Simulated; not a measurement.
# Scatterers in a Rh-Si chain started as a zigzag, part 2 of 3

Wanted: T(E), conductance and thermopower of the chain with each of a few defects.

DFT PBE, plane waves, PAW; relaxation of a chain's period (the session's first sound run).

So far. Step 2 (The relaxed wire): The cell's length comes to 2.628 Å with no moment. That is -39 % against the start, more than a small adjustment.

## (3) Bands of the perfect wire

This step: DFT PBE, plane waves, PAW; channels and complex bands of a perfect chain.

At the relaxed period the Bloch states of the perfect chain are found at each energy: those that move forward count the open channels, and those that decay describe how a disturbance dies away inside the wire itself. An energy step of 0.035 eV is under the 0.039 eV that the program asks for its thermal average at 300 K.

The input, input.yaml:

```yaml
crystal:
  lattice:
    - [9.0, 0.0, 0.0]
    - [0.0, 7.5, 0.0]
    - [0.0, 0.0, 2.6283096001]
  atoms:
    - { symbol: Rh, position: [0.399251815, 0.5, 0.0] }
    - { symbol: Si, position: [0.600748185, 0.5, 0.5] }
kpoints:
  mp_grid: { grid: [1, 1, 31] }
scf:
  occupations: { method: fermi_dirac, width: 0.05 }
hamiltonian:
  xc: pbe
output:
  transmission:
    e_range: [-2, 2]
    de: 0.035
    kmesh: [1, 1]
    reduced_basis: true
    leads: [[0, 0]]
```

The run is started by

```console
$ dft run input.yaml --threads 4 --pin off --max-ram 8192MiB --backend cpu --events-out ev --progress --plain --runs-dir out
```

Numbers of over 12 decimals in the logs are rounded to 6 here.

The program printed:

```text
[...]
Crystal: 2 atoms, lattice volume = 177.411 Å³
Basis set: ecut = 420 eV, 3499 PW (Γ)
Bands: 15, of which v1, the nominal top of the filled ones, is band 11 counted from 1 (10 counted from 0)
Symmetry: 4 space group operations
[...]
k-points: 16 of 31
[...]
SCF iter   1: F=—  HF=-7036.189060 eV  |F-HF|=—  |Δ(HF+E_count)|=         —  Δρ=4.78e-3  dr2=2.80e-2  ethr=1.77e-3  ⟨swp⟩=6.9  Hψ=1559  notcnv=0
[...]
SCF iter   7: F=-7036.190235 eV  HF=-7036.190235 eV  |F-HF|=4.15e-8  |Δ(HF+E_count)|=   3.61e-7  Δρ=4.14e-6  dr2=2.55e-8  ethr=4.76e-10  ⟨swp⟩=5.0  Hψ=837  notcnv=0
SCF 1 converged in 7 iterations: F = -7036.190235 eV  dr2 = 2.55e-8
[...]
transmission: 4 of 24 steps passed
transmission: 8 of 24 steps passed
[...]
transmission: 24 of 24 steps passed
SCF converged after 7 iterations
Free energy (F): -7036.190235 eV
[...]
Internal energy: -7036.179243 eV  (E = F + TS)
E sigma→0 (E₀):  -7036.184739 eV
Entropy (-TS):   -0.010992 eV (-5.496 meV/atom)
Fermi energy:    -1.282101 eV
[...]
--- Band table (eV; the first three rows and the last of 16) ---
  k-point 0: bands = [... 7 lower, -3.1741, -2.3027, -2.2470, -1.1318, -1.0709, 0.0062, 2.5942, 2.8135]
  k-point 1: bands = [... 7 lower, -3.1654, -2.3424, -2.2531, -1.2738, -0.9513, 0.0607, 2.6334, 2.8367]
  k-point 2: bands = [... 7 lower, -3.1398, -2.4938, -2.2218, -1.4680, -0.8193, 0.2095, 2.7473, 2.9060]
  k-point 15: bands = [... 7 lower, -2.6177, -2.5542, -1.6706, -0.3423, 1.0657, 1.8685, 4.7038, 5.1511]
--- Transmission ---
  basis      : 595 plane waves across, 4 finite elements along
  points     : 1, standing for a mesh of 1 x 1
  filling    : by the input's occupations and mesh, since the crystals that have channels conduct as metals do. If one of these is a semiconductor, that mesh has misplaced its level
  energies   : 115 from -2.000000 to 1.990000 eV about the Fermi level, 0.035000 eV apart; the leads are filled to 0.000000 eV, and channels, transmission and decay are at -0.005000 eV
  crystal 0  : Rh1Si1, at the sites [0, 0], period 2.6283 Å: whole cells are its period
    offset         : up to 0.0000 Å between an atom of the period and one for which it stands
    filled         : 4.1 meV over the level at which it is neutral
    channels       : 2.000000e0 a spin
    conductance    : 2.2926e14 S/m² at 300 K; may be off by some 0.0 % by where its bands' edges are placed, 0.0 % from the distance to neutral
```

Wall time 31 s (4 threads of Arm Neoverse V2, shared host); peak memory 0.7 GiB; 1.8 min of CPU time.

Reading the cycles: dr2 is the Hartree energy of the density residual (eV), the measure of convergence; HF is the Harris–Foulkes estimate of the energy, which meets the free energy F at convergence.

This step gave:

- energy at zero smearing: -7036.1847 eV
- channels at the energy nearest the Fermi level, one spin: 2
- conductance of the lead as this run defines it: 1.997 G₀
- band gap: 0 eV

The open channels of the lead, one spin by energy, zero at the Fermi level:

```csv
energy (eV),"open channels of the lead, one spin"
-2.000,2
-1.790,3
-1.615,3
-1.405,5
-1.195,3
-0.985,2
-0.810,3
-0.600,3
-0.390,4
-0.215,2
-0.005,2
0.205,1
0.415,2
0.590,2
0.800,2
1.010,3
1.185,3
1.395,4
1.605,4
1.815,4
```

The slowest values at each energy, most degenerate partners merged, listed up to 1.5 1/Å. The Im kz of the slowest decaying states by energy, zero at the Fermi level:

```csv
energy (eV),decay 1 (Å⁻¹),decay 2 (Å⁻¹),decay 3 (Å⁻¹),decay 4 (Å⁻¹)
-2.000,0.182,0.265,0.296,0.681
-1.790,0.162,0.267,0.606,1.02
-1.615,0.0943,0.232,0.536,0.983
-1.405,0.142,0.437,0.941,1.08
-1.195,0.172,0.174,0.306,0.896
-0.985,0.0457,0.279,0.325,0.848
-0.810,0.127,0.321,0.401,0.805
-0.600,0.178,0.344,0.469,0.750
-0.390,0.208,0.524,0.525,0.691
-0.215,0.152,0.224,0.564,0.599
-0.005,0.192,0.235,0.571,0.605
0.205,0.00912,0.214,0.238,0.503
0.415,0.225,0.233,0.444,0.676
0.590,0.222,0.224,0.415,0.702
0.800,0.199,0.206,0.402,0.731
1.010,0.160,0.308,0.401,0.759
1.185,0.102,0.372,0.403,0.756
1.395,0.406,0.424,0.730,0.804
1.605,0.407,0.464,0.704,0.827
1.815,0.405,0.496,0.679,0.842
```

By hand: the program gives 2.2926 × 10^14 S/m² over the cell's cross-section of 67.50 Å² = 6.750 × 10^-19 m², so one cell conducts 1.548 × 10^-4 S. Divided by G0 = 2e²/h = 7.748 × 10^-5 S this is 2.00 G0, a resistance of 6.46 kΩ.

At the computed energy nearest the Fermi level there are 2 channels a spin, and the thermal average gives 2.00 G₀.

## (4) Relaxing the junction

This step: DFT PBE, plane waves, PAW; relaxation of a junction in a chain, ends held.

System of this step: Rh-Si chain started as a zigzag, one Rh replaced by O. The cell holds 14 atoms: 6 Rh, 7 Si and 1 O. Its edges and angles: a = 9.000 Å, b = 7.500 Å, c = 18.398 Å, α = 90.0°, β = 90.0°, γ = 90.0°. Regions: held atoms, 12 atoms (6 Rh and 6 Si); free atoms, 2 atoms (1 O and 1 Si). Vacuum lies along a and b. The structure's axis is c.

2 atoms at the defect are free to relax, while 12 stay where the perfect chain has them, so that the ends still repeat as a lead.

The input, input.yaml:

```yaml
crystal:
  lattice:
    - [9.0, 0.0, 0.0]
    - [0.0, 7.5, 0.0]
    - [0.0, 0.0, 18.3981672005]
  atoms:
    - { symbol: Rh, position: [0.399251815, 0.5, 0.0] }
    - { symbol: Si, position: [0.600748185, 0.5, 0.071428571] }
    - { symbol: Rh, position: [0.399251815, 0.5, 0.142857143] }
    - { symbol: Si, position: [0.600748185, 0.5, 0.214285714] }
    - { symbol: Rh, position: [0.399251815, 0.5, 0.285714286] }
    - { symbol: Si, position: [0.600748185, 0.5, 0.357142857] }
    - { symbol: O, position: [0.399251815, 0.5, 0.428571429] }
    - { symbol: Si, position: [0.600748185, 0.5, 0.5] }
    - { symbol: Rh, position: [0.399251815, 0.5, 0.571428571] }
    - { symbol: Si, position: [0.600748185, 0.5, 0.642857143] }
    - { symbol: Rh, position: [0.399251815, 0.5, 0.714285714] }
    - { symbol: Si, position: [0.600748185, 0.5, 0.785714286] }
    - { symbol: Rh, position: [0.399251815, 0.5, 0.857142857] }
    - { symbol: Si, position: [0.600748185, 0.5, 0.928571429] }
kpoints:
  mp_grid: { grid: [1, 1, 4] }
scf:
  occupations: { method: fermi_dirac, width: 0.05 }
hamiltonian:
  xc: pbe
relax:
  constraints: [{ sites: [0, 1, 2, 3, 4, 5, 8, 9, 10, 11, 12, 13] }]
  f_tol: 0.03
  max_steps: 40
```

The program printed:

```text
Warning: crystal.symmetry: narrowed to the stabiliser of the relax constraints — unitary ops 4 → 2; lowered at sites 5, 7 (the operations that carried what is held of a site onto what its image site leaves free; the constrained walk keeps no symmetry that its constraints do not admit)
[...]
Crystal: 14 atoms, lattice volume = 1241.876 Å³
Basis set: ecut = 420 eV, 24283 PW (Γ), exchange–correlation on 128×108×250 points (8 copies of the dense FFT grid, shifted against one another)
Bands: 82, of which v1, the nominal top of the filled ones, is band 68 counted from 1 (67 counted from 0)
Symmetry: 2 space group operations
k-points: 3 of 4 (time reversal used)
[...]
SCF iter   1: F=—  HF=-43416.586727 eV  |F-HF|=—  |Δ(HF+E_count)|=         —  Δρ=6.93e-3  dr2=3.98e-1  ethr=1.77e-3  ⟨swp⟩=7.3  Hψ=1064  notcnv=0
[...]
SCF iter   8: F=-43416.546362 eV  HF=-43416.546369 eV  |F-HF|=7.75e-6  |Δ(HF+E_count)|=   1.25e-5  Δρ=3.00e-5  dr2=1.70e-5  ethr=1.65e-8  ⟨swp⟩=3.0  Hψ=834  notcnv=0
SCF 1 converged in 8 iterations: F = -43416.546362 eV  dr2 = 1.70e-5
[...]
relax step   1: F+E_penalty+E_count = -43416.54636162 eV  Δ(F+E_penalty+E_count) = +0.000e0 eV  max|allowed force component| = 3.422e0 eV/Å  Δτ_max = 0.0000 Å  (8 SCF iters, dr2 threshold 2.25e-5 eV, accepted)
[...]
SCF iter   6: F=-43417.338803 eV  HF=-43417.338856 eV  |F-HF|=5.29e-5  |Δ(HF+E_count)|=   4.15e-5  Δρ=5.17e-5  dr2=7.71e-5  ethr=7.35e-8  ⟨swp⟩=2.7  Hψ=902  notcnv=0
SCF 2 converged in 6 iterations: F = -43417.338803 eV  dr2 = 7.71e-5
relax step   2: F+E_penalty+E_count = -43417.33880322 eV  Δ(F+E_penalty+E_count) = -7.924e-1 eV  max|allowed force component| = 3.336e0 eV/Å  Δτ_max = 0.1949 Å  (6 SCF iters, dr2 threshold 1.00e-4 eV, accepted)
SCF iter   1: F=—  HF=-43418.172613 eV  |F-HF|=—  |Δ(HF+E_count)|=         —  Δρ=4.61e-3  dr2=2.41e-1  ethr=1.20e-3  ⟨swp⟩=4.3  Hψ=717  notcnv=0  defer=2
[...]
SCF iter   7: F=-43418.097444 eV  HF=-43418.097459 eV  |F-HF|=1.50e-5  |Δ(HF+E_count)|=   1.69e-7  Δρ=3.36e-5  dr2=2.82e-5  ethr=7.35e-8  ⟨swp⟩=3.0  Hψ=799  notcnv=0
SCF 3 converged in 7 iterations: F = -43418.097444 eV  dr2 = 2.82e-5
relax step   3: F+E_penalty+E_count = -43418.09744425 eV  Δ(F+E_penalty+E_count) = -7.586e-1 eV  max|allowed force component| = 1.974e0 eV/Å  Δτ_max = 0.1962 Å  (7 SCF iters, dr2 threshold 1.00e-4 eV, accepted)
[...]
relax step   4: F+E_penalty+E_count = -43418.26372700 eV  Δ(F+E_penalty+E_count) = -1.663e-1 eV  max|allowed force component| = 1.540e0 eV/Å  Δτ_max = 0.1987 Å  (6 SCF iters, dr2 threshold 1.00e-4 eV, accepted)
[...]
relax step   5: F+E_penalty+E_count = -43418.35673868 eV  Δ(F+E_penalty+E_count) = -9.301e-2 eV  max|allowed force component| = 2.000e-1 eV/Å  Δτ_max = 0.1351 Å  (6 SCF iters, dr2 threshold 1.00e-4 eV, accepted)
[...]
relax step   6: F+E_penalty+E_count = -43418.36968991 eV  Δ(F+E_penalty+E_count) = -1.295e-2 eV  max|allowed force component| = 1.533e-1 eV/Å  Δτ_max = 0.0819 Å  (8 SCF iters, dr2 threshold 2.50e-6 eV, accepted)
[...]
relax step   7: F+E_penalty+E_count = -43418.37307029 eV  Δ(F+E_penalty+E_count) = -3.380e-3 eV  max|allowed force component| = 1.435e-1 eV/Å  Δτ_max = 0.0467 Å  (7 SCF iters, dr2 threshold 1.47e-6 eV, accepted)
[...]
relax step   8: F+E_penalty+E_count = -43418.37441272 eV  Δ(F+E_penalty+E_count) = -1.342e-3 eV  max|allowed force component| = 1.532e-2 eV/Å  Δτ_max = 0.0276 Å  (5 SCF iters, dr2 threshold 1.21e-5 eV, accepted)
[...]
SCF iter   5: F=-43418.374420 eV  HF=-43418.374420 eV  |F-HF|=4.29e-8  |Δ(HF+E_count)|=   2.95e-8  Δρ=1.96e-6  dr2=6.71e-8  ethr=7.35e-11  ⟨swp⟩=3.3  Hψ=891  notcnv=0
SCF 9 converged in 5 iterations: F = -43418.374420 eV  dr2 = 6.71e-8
relax step   9: F+E_penalty+E_count = -43418.37442000 eV  Δ(F+E_penalty+E_count) = -7.281e-6 eV  max|allowed force component| = 1.531e-2 eV/Å  Δτ_max = 0.0000 Å  (5 SCF iters, accepted)
NSCF: frozen V_eff on 3 k-points
the band table was solved once a step of the walk had ended and its energy, with any forces and stress, was formed, with the checks that follow a solve (1182 applications of the Hamiltonian). They found nothing against the state; the energy, forces and stress were not computed again (output.eigenvalues in the input reference)
SCF converged after 5 iterations
Free energy (F): -43418.374420 eV
[...]
Internal energy: -43418.264214 eV  (E = F + TS)
E sigma→0 (E₀):  -43418.319317 eV
Entropy (-TS):   -0.110206 eV (-7.872 meV/atom)
Fermi energy:    -1.400662 eV
[...]
--- Forces (eV/Å), atoms counted from 1 ---
  atom   1  Rh     0.02209381     0.00000000    -0.09078829
  atom   2  Si    -0.26413675     0.00000000     0.10027236
  atom   3  Rh     0.16552716     0.00000000    -0.14777567
  atom   4  Si    -0.06862773     0.00000000    -0.35698067
  atom   5  Rh     0.39226715     0.00000000     0.06809835
  atom   6  Si    -0.27317147     0.00000000    -0.43350942
  atom   7  O     -0.00896413     0.00000000    -0.00509110
  atom   8  Si     0.00188183     0.00000000     0.01531028
  atom   9  Rh     0.11522570     0.00000000     0.12695278
  atom  10  Si    -0.06548242     0.00000000     0.56978251
  atom  11  Rh     0.15674640     0.00000000     0.15454185
  atom  12  Si    -0.25644157     0.00000000    -0.08884426
  atom  13  Rh     0.01538048     0.00000000     0.08489302
  atom  14  Si     0.06761738     0.00000000     0.00314786
  max |Σ_I F_I| component: 8.42e-5 eV/Å
--- Band table (eV) ---
  k-point 0: bands = [... 64 lower, -1.9053, -1.7780, -1.6248, -1.4933, -1.2585, -1.0500, -0.7412, -0.7343, ... 10 higher]
  k-point 1: bands = [... 64 lower, -1.8822, -1.7545, -1.6311, -1.4595, -1.3361, -1.0692, -0.7410, -0.6092, ... 10 higher]
  k-point 2: bands = [... 64 lower, -1.8455, -1.7531, -1.6180, -1.4262, -1.4082, -1.0901, -0.7407, -0.5231, ... 10 higher]
--- Relaxed structure (9 steps of the walk, 9 accepted, 0 SCFs on fresh bases) ---
  F+E_penalty+E_count = -43418.37442000 eV   max|allowed force component| = 1.531e-2 eV/Å
  atoms:
    - { symbol: Rh, position: [0.399251815, 0.5, 7.142855156556343e-11] }
    - { symbol: Si, position: [0.600748, 0.5, 0.071429] }
    - { symbol: Rh, position: [0.399251815, 0.5, 0.142857] }
    - { symbol: Si, position: [0.600748, 0.5, 0.214286] }
    - { symbol: Rh, position: [0.399251815, 0.5, 0.285714] }
    - { symbol: Si, position: [0.600748, 0.5, 0.357143] }
    - { symbol: O, position: [0.484571, 0.5, 0.430544] }
    - { symbol: Si, position: [0.602335, 0.5, 0.504042] }
    - { symbol: Rh, position: [0.399251815, 0.5, 0.571429] }
    - { symbol: Si, position: [0.600748, 0.5, 0.642857] }
    - { symbol: Rh, position: [0.399251815, 0.5, 0.714286] }
    - { symbol: Si, position: [0.600748, 0.5, 0.785714] }
    - { symbol: Rh, position: [0.399251815, 0.5, 0.857143] }
    - { symbol: Si, position: [0.600748, 0.5, 0.928571] }
```

Elapsed: 45 s, on 4 threads; peak memory 1.7 GiB.

This run has no spin polarisation, although Rh can carry a moment.

The steps of the relaxation:

| step | energy less that of the first step (eV) | largest force component (eV/Å) |
| --- | --- | --- |
| 1 | 0.0000 | 3.4218 |
| 2 | -0.7924 | 3.3356 |
| 3 | -1.5511 | 1.9738 |
| 4 | -1.7174 | 1.5405 |
| 5 | -1.8104 | 0.2000 |
| 6 | -1.8233 | 0.1533 |
| 7 | -1.8267 | 0.1435 |
| 8 | -1.8281 | 0.0153 |
| 9 | -1.8281 | 0.0153 |

The atoms that moved most (Å):

```
atom     dx     dy     dz  length
  O7  0.768  0.000  0.036   0.769
 Si8  0.014  0.000  0.074   0.076
```

Numbers from this step:

| Quantity | Value |
| --- | --- |
| energy at zero smearing | -43418.3193 eV |

The largest force component on a free atom ends at 0.015 eV/Å, under the limit of 0.03. O ends nearest to Si at 1.71 Å and Si at 1.72 Å.

(Part 2 of 3 ends here.)

[Logs are printed without paths, hosts, clocks, repeated set-up lines and the standing remarks that a program may print on its own settings, such as how far it seeks lower states.]

[Hosts, paths, dates, database ids (printed as entryN), source tags and the programs' standing remarks are cut or masked in the printed files.]
